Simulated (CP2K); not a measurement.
# Near-edge X-ray absorption of cyanopyrazine by TDDFT

Wanted: line positions and strengths at the C K edge of cyanopyrazine.

Method: linear-response TDDFT with core-valence separation, all-electron GAPW, in CP2K 2026.2.

## Step 1: Set-up

Bond lengths: N1–C2 1.162 Å, C2–C3 1.432 Å, C3–C4 1.387 Å, C4–N5 1.357 Å, N5–C6 1.353 Å, C6–C7 1.386 Å, C3–N8 1.359 Å, C7–N8 1.354 Å, C4–H9 1.085 Å, C6–H10 1.085 Å, C7–H11 1.085 Å. Angles: N1–C2–C3 177.8°, C2–C3–C4 120.8°, C2–C3–N8 117.1°, C4–C3–N8 122.1°, C3–C4–N5 122.4°, C3–C4–H9 122.1°, N5–C4–H9 115.5°, C4–N5–C6 115.3°, N5–C6–C7 122.3°, N5–C6–H10 116.1°, C7–C6–H10 121.6°, C6–C7–N8 122.5°, C6–C7–H11 121.5°, N8–C7–H11 116.1°.

## Step 2: Relaxing the start structure

The start structure is a rough guess, built from the bonding pattern.

Contents of run.inp:

```
&GLOBAL
  PROJECT mol
  RUN_TYPE GEO_OPT
  PRINT_LEVEL LOW
  PREFERRED_DIAG_LIBRARY SCALAPACK
&END GLOBAL
&MOTION
  &GEO_OPT
    OPTIMIZER BFGS
    MAX_ITER 60
    MAX_FORCE 6.0E-4
    MAX_DR 6.0E-3
    RMS_DR 3.0E-3
  &END GEO_OPT
&END MOTION
&FORCE_EVAL
  &DFT
    BASIS_SET_FILE_NAME BASIS_MOLOPT_UZH
    POTENTIAL_FILE_NAME POTENTIAL_UZH
    CHARGE 0
    &MGRID
      CUTOFF 320
      REL_CUTOFF 40
    &END MGRID
    &SCF
      EPS_SCF 1.0E-6
      MAX_SCF 60
    &END SCF
    &XC
      &XC_FUNCTIONAL PBE
      &END XC_FUNCTIONAL
    &END XC
  &END DFT
  &SUBSYS
    &CELL
      ABC 14 14 14
      PERIODIC XYZ
    &END CELL
    &TOPOLOGY
      &CENTER_COORDINATES
      &END CENTER_COORDINATES
    &END TOPOLOGY
    &COORD
      N     3.508000   -0.515800   -0.057100
      C     2.353800   -0.381900   -0.040600
      C     0.939100   -0.162400   -0.016900
      C     0.420800    1.121000    0.067600
      N    -0.913400    1.367000    0.092500
      C    -1.705700    0.271700    0.029200
      C    -1.189900   -1.011500   -0.055300
      N     0.140900   -1.260200   -0.080400
      H     1.058700    1.997600    0.118300
      H    -2.774600    0.454400    0.048300
      H    -1.837800   -1.879900   -0.105400
    &END COORD
    &KIND N
      BASIS_SET TZV2P-MOLOPT-PBE-GTH-q5
      POTENTIAL GTH-PBE-q5
    &END KIND
    &KIND C
      BASIS_SET TZV2P-MOLOPT-PBE-GTH-q4
      POTENTIAL GTH-PBE-q4
    &END KIND
    &KIND H
      BASIS_SET TZV2P-MOLOPT-PBE-GTH-q1
      POTENTIAL GTH-PBE-q1
    &END KIND
  &END SUBSYS
&END FORCE_EVAL
```

Launch:

```bash
$ OMP_NUM_THREADS=2 cp2k.psmp -i run.inp -o run.out
```

Numbers of over 12 decimals in the logs are rounded to 6 here.

The log of the run:

```text
 [... set-up and first SCF ...]
    19 DIIS/Diag.  0.16E-05    1.8     0.00000092       -59.9963231428 -9.81E-13
  *** SCF run converged in    19 steps ***
  Electronic density on regular grids:        -38.0000000000        0.0000000000
  Core density on regular grids:               37.9999999975       -0.0000000025
  Total charge density on r-space grids:       -0.0000000024
  Total charge density g-space grids:          -0.0000000024
  Overlap energy of the core charge distribution:               8.03543e-06
[...]
Total charge density on r-space grids:       -0.0000000024
  Total charge density g-space grids:          -0.0000000024
  Overlap energy of the core charge distribution:               7.16186e-06
  Self energy of the core charge distribution:               -145.420028
  Core Hamiltonian energy:                                     43.849449
  Hartree energy:                                              58.755909
  Exchange-correlation energy:                                -17.182934
  Total energy:                                               -59.997597
 ENERGY| Total FORCE_EVAL ( QS ) energy [hartree]            -59.997597
```

Wall time 3.1 min (2 threads of Arm Neoverse V1, shared host); peak memory 1.5 GiB.

The optimisation converged. Bond lengths (Å): N1–C2 1.166, C2–C3 1.440, C3–C4 1.408, C3–N8 1.350, C4–N5 1.340, N5–C6 1.343, C6–C7 1.401, C7–N8 1.338, C–H 1.092.

## Step 3: C K edge, PBEh(45%), aug-cc-pVDZ

One atom of each bonding pattern is excited: C2 (bonded to C and N), C3 (bonded to 2 C and N), C4 (bonded to C, N and H), C6 (bonded to C, N and H) and C7 (bonded to C, N and H).

Contents of run.inp:

```
&GLOBAL
  PROJECT mol
  RUN_TYPE ENERGY
  PRINT_LEVEL LOW
  PREFERRED_DIAG_LIBRARY SCALAPACK
&END GLOBAL
&FORCE_EVAL
  &DFT
    BASIS_SET_FILE_NAME EMSL_BASIS_SETS
    POTENTIAL_FILE_NAME POTENTIAL
    AUTO_BASIS RI_XAS MEDIUM
    CHARGE 0
    &MGRID
      CUTOFF 300
      REL_CUTOFF 50
      NGRIDS 5
    &END MGRID
    &QS
      METHOD GAPW
    &END QS
    &POISSON
      PERIODIC NONE
      PSOLVER WAVELET
    &END POISSON
    &SCF
      SCF_GUESS ATOMIC
      EPS_SCF 1.0E-07
      MAX_SCF 60
    &END SCF
    &XC
      &XC_FUNCTIONAL
        &HYB_GGA_XC_PBEH
          _BETA 0.45
        &END HYB_GGA_XC_PBEH
      &END XC_FUNCTIONAL
      &HF
        FRACTION 0.45
        &MEMORY
          MAX_MEMORY 4800
        &END MEMORY
      &END HF
    &END XC
    &XAS_TDP
      &DONOR_STATES
        DEFINE_EXCITED BY_INDEX
        ATOM_LIST 2 3 4 6 7
        STATE_TYPES 1s 1s 1s 1s 1s
        N_SEARCH 8
        LOCALIZE
      &END DONOR_STATES
      TAMM_DANCOFF T
      N_EXCITED 30
      GRID C 150 200
      &KERNEL
        RI_REGION 3
        &XC_FUNCTIONAL
          &HYB_GGA_XC_PBEH
            _BETA 0.45
          &END HYB_GGA_XC_PBEH
        &END XC_FUNCTIONAL
        &EXACT_EXCHANGE
          FRACTION 0.45
        &END EXACT_EXCHANGE
      &END KERNEL
    &END XAS_TDP
    &LOCALIZE
    &END LOCALIZE
  &END DFT
  &SUBSYS
    &CELL
      ABC 15 15 15
      PERIODIC NONE
    &END CELL
    &TOPOLOGY
      &CENTER_COORDINATES
      &END CENTER_COORDINATES
    &END TOPOLOGY
    &COORD
      N     3.512104   -0.517033   -0.070904
      C     2.353771   -0.383720   -0.043623
      C     0.929570   -0.172251   -0.015526
      C     0.409762    1.133071    0.071512
      N    -0.909991    1.365786    0.094555
      C    -1.701423    0.282920    0.031734
      C    -1.181663   -1.015389   -0.054649
      N     0.133143   -1.260411   -0.078668
      H     1.074336    1.997964    0.120526
      H    -2.779592    0.454267    0.049829
      H    -1.840018   -1.885202   -0.104786
    &END COORD
    &KIND N
      BASIS_SET aug-cc-pVDZ
      POTENTIAL ALL
    &END KIND
    &KIND C
      BASIS_SET aug-cc-pVDZ
      POTENTIAL ALL
    &END KIND
    &KIND H
      BASIS_SET aug-cc-pVDZ
      POTENTIAL ALL
    &END KIND
  &END SUBSYS
&END FORCE_EVAL
```

The log of the run:

```text
[banner, memory and clock lines left out]
 [... set-up lines ...]
 [... banner ...]
 TOTAL NUMBERS AND MAXIMUM NUMBERS
  Total number of            - Atomic kinds:                                   3
                             - Atoms:                                         11
                             - Shell sets:                                    79
                             - Shells:                                        87
                             - Primitive Cartesian functions:                157
                             - Cartesian basis functions:                    227
                             - Spherical basis functions:                    211
  Maximum angular momentum of the orbital basis functions:                     2
 SCF PARAMETERS         Density guess:                                    ATOMIC
                        max_scf:                                              60
                        max_scf_history:                                       0
                        max_diis:                                              4
                        eps_scf:                                        1.00E-07
                        eps_scf_history:                                0.00E+00
                        eps_diis:                                       1.00E-01
                        eps_eigval:                                     1.00E-05
                        level_shift [a.u.]:                             0.000000
                        Mixing method:                           DIRECT_P_MIXING
                        No outer SCF
 Extrapolation method: initial_guess
 Number of electrons:                                                         54
 Number of occupied orbitals:                                                 27
 Number of molecular orbitals:                                                27
 Number of orbital functions:                                                211
 Number of independent orbital functions:                                    211
 SCF WAVEFUNCTION OPTIMIZATION
  Step     Update method      Time    Convergence         Total energy    Change
     1 P_Mix/Diag. 0.40E+00   23.6     2.50274552      -358.5247900846 -3.59E+02
     2 P_Mix/Diag. 0.40E+00    5.4     1.70356340      -357.3209625167  1.20E+00
     3 P_Mix/Diag. 0.40E+00    5.5     0.75418816      -356.7698940561  5.51E-01
     4 P_Mix/Diag. 0.40E+00    5.4     0.44435897      -356.5029520086  2.67E-01
     5 P_Mix/Diag. 0.40E+00    5.3     0.23359992      -356.3664281533  1.37E-01
     6 P_Mix/Diag. 0.40E+00    5.4     0.12992606      -356.2933072262  7.31E-02
     7 P_Mix/Diag. 0.40E+00    5.3     0.07037100      -356.2527182221  4.06E-02
     8 DIIS/Diag.  0.30E-02    5.1     0.06820297      -356.2295977321  2.31E-02
     9 DIIS/Diag.  0.36E-03    5.5     0.00110134      -356.1968091230  3.28E-02
    10 DIIS/Diag.  0.24E-03    5.4     0.00106681      -356.1968095293 -4.06E-07
    11 DIIS/Diag.  0.29E-03    5.5     0.00034717      -356.1968096014 -7.20E-08
    12 DIIS/Diag.  0.14E-03    5.5     0.00023011      -356.1968096683 -6.69E-08
    13 DIIS/Diag.  0.28E-04    5.2     0.00002205      -356.1968096748 -6.50E-09
    14 DIIS/Diag.  0.48E-05    5.4     0.00000258      -356.1968096750 -2.54E-10
    15 DIIS/Diag.  0.30E-05    5.4     0.00000177      -356.1968096750 -7.56E-12
    16 DIIS/Diag.  0.64E-06    5.3     0.00000063      -356.1968096750 -8.53E-12
    17 DIIS/Diag.  0.55E-06    5.4     0.00000133      -356.1968096750  0.00E+00
    18 DIIS/Diag.  0.80E-06    5.5     0.00000075      -356.1968096750 -5.12E-13
    19 DIIS/Diag.  0.21E-06    5.4     0.00000025      -356.1968096750  3.41E-13
    20 DIIS/Diag.  0.98E-07    5.3     0.00000008      -356.1968096750 -4.55E-13
  *** SCF run converged in    20 steps ***
  Electronic density on regular grids:        -39.1095310755       14.8904689245
  Core density on regular grids:               54.0000000000       -0.0000000000
  Hard and soft densities (Lebedev):         -264.6058442351     -249.7153748956
  Total Rho_soft + Rho1_hard - Rho1_soft      -54.0000004151
  Total charge density (r-space):              -0.0000004151
  Total Rho_soft + Rho0_soft (g-space):        -0.0000004813
  Overlap energy of the core charge distribution:               2.83284e-05
  Self energy of the core charge distribution:               -293.193885
  Core Hamiltonian energy:                                    -57.935568
  Hartree energy:                                             111.040823
  Exchange-correlation energy:                                -10.569337
  Hartree-Fock Exchange energy:                               -20.995611
  GAPW| Exc from hard and soft atomic rho1:                   -16.858166
  GAPW| local Eh = 1 center integrals:                        -67.685094
  Total energy:                                              -356.196810
  !===========================================================================!
  !                              XAS TDP                                      !
  !    Starting TDDFPT driven X-rays absorption spectroscopy calculations     !
  !===========================================================================!
  # Create and initialize the XAS_TDP environment
 LOCALIZE| The spread relative to a set of orbitals is computed
[...]
[... set-up lines ...]
  XAS_TDP| Exact Exchange Kernel: Yes
  EXACT_EXCHANGE| Scale: 0.450
  EXACT_EXCHANGE| Potential : Coulomb
  EXACT_EXCHANGE| EPS_SCREENING: 1.0E-08
  XAS_TDP| Overlap matrix occupation:  1.00
  # Localizing core orbitals for better identification
    Spread Functional     sum_in -w_i ln(|z_in|^2)    sum_in w_i(1-|z_in|^2)
                          sum_in w_i(1-|z_in|^2)/n
    Initial Spread (Berry) :                 1.0168283912        1.0149332717
                                             0.1268666590
    Localization by iterative Jacobi rotation
    Localization  for spin   1 converged in      2 iterations
    Spread Functional     sum_in -w_i ln(|z_in|^2)    sum_in w_i(1-|z_in|^2)
                          sum_in w_i(1-|z_in|^2)/n
    Total Spread (Berry) :                   0.7049339503        0.7044138436
                                             0.0880517304
  # Diagonalize localized MOs wrt the KS matrix in the subspace of each excited
    atom for better donor state identification.
  # Assign the relevant subset of the    8  lowest energy MOs to excited atoms
                    Associated    Associated        Distance to   MO spread (Ang^2)
  Spin  MO index    atom index     atom kind    MO center (Ang)   -w_i ln(|z_ij|^2)
     1         4             3             C          5.940E-05           2.757E-02
     1         5             4             C          6.472E-05           2.757E-02
     1         6             6             C          6.725E-05           2.757E-02
     1         7             7             C          7.434E-05           2.757E-02
     1         8             2             C          1.869E-05           2.759E-02
  # Integrating the xc kernel on the atomic grids ...
      Excited atom, natoms in RI_REGION:
                 2                    6
                 3                    9
                 4                    8
                 6                    8
                 7                    8
  # Computing the RI 3-center Coulomb integrals ...
  # Computing the RI 3-center Exchange integrals for batch    1(/   3) of 2 atoms of kind: C
  # Start of calculations for donor state of type 1s for atom   4 of kind C
    The following localized MO(s) have been associated with the donor state(s)
    based on the overlap with the components of a minimal STO basis:
                                             Spin   MO index     overlap(sum)
                                                1          5          0.98899
    The next best overlap for spin 1 is 0.00000 for MO with index    1
    Mulliken population analysis retricted to the associated MO(s) yields:
                                                  Spin  MO index     charge
                                                     1         5      0.989
    Calculations done:
    First singlet XAS excitation energy (eV):                281.592171
  # Start of calculations for donor state of type 1s for atom   6 of kind C
    The following localized MO(s) have been associated with the donor state(s)
    based on the overlap with the components of a minimal STO basis:
                                             Spin   MO index     overlap(sum)
                                                1          6          0.99134
    The next best overlap for spin 1 is 0.00000 for MO with index    1
    Mulliken population analysis retricted to the associated MO(s) yields:
                                                  Spin  MO index     charge
                                                     1         6      0.991
    Calculations done:
    First singlet XAS excitation energy (eV):                281.336603
  # Computing the RI 3-center Exchange integrals for batch    2(/   3) of 1 atoms of kind: C
  # Start of calculations for donor state of type 1s for atom   7 of kind C
    The following localized MO(s) have been associated with the donor state(s)
    based on the overlap with the components of a minimal STO basis:
                                             Spin   MO index     overlap(sum)
                                                1          7          0.99136
    The next best overlap for spin 1 is 0.00000 for MO with index    1
    Mulliken population analysis retricted to the associated MO(s) yields:
                                                  Spin  MO index     charge
                                                     1         7      0.991
    Calculations done:
    First singlet XAS excitation energy (eV):                281.589783
  # Computing the RI 3-center Exchange integrals for batch    3(/   3) of 2 atoms of kind: C
  # Start of calculations for donor state of type 1s for atom   2 of kind C
    The following localized MO(s) have been associated with the donor state(s)
    based on the overlap with the components of a minimal STO basis:
                                             Spin   MO index     overlap(sum)
                                                1          8          0.99611
    The next best overlap for spin 1 is 0.00000 for MO with index    1
    Mulliken population analysis retricted to the associated MO(s) yields:
                                                  Spin  MO index     charge
                                                     1         8      0.996
    Calculations done:
    First singlet XAS excitation energy (eV):                281.772567
  # Start of calculations for donor state of type 1s for atom   3 of kind C
    The following localized MO(s) have been associated with the donor state(s)
    based on the overlap with the components of a minimal STO basis:
                                             Spin   MO index     overlap(sum)
                                                1          4          0.98915
    The next best overlap for spin 1 is 0.00000 for MO with index    1
    Mulliken population analysis retricted to the associated MO(s) yields:
                                                  Spin  MO index     charge
                                                     1         4      0.989
    Calculations done:
    First singlet XAS excitation energy (eV):                282.172199
  !===========================================================================!
  !     End of TDDFPT driven X-rays absorption spectroscopy calculations      !
  !===========================================================================!
 ENERGY| Total FORCE_EVAL ( QS ) energy [hartree]           -356.196810
```

Elapsed: 2.6 min, on 2 threads; peak memory 2.8 GiB; 4.5 min of CPU time.

[end of part 1 of 3]

[Banner, clock and machine lines of the logs are left out without a mark of their own.]

[Logs are printed without paths, hosts, clocks, repeated set-up lines and the standing remarks that a program may print on its own settings, such as how far it seeks lower states.]

[Hosts, paths, dates, database ids (printed as entryN), source tags and the programs' standing remarks are cut or masked in the printed files.]
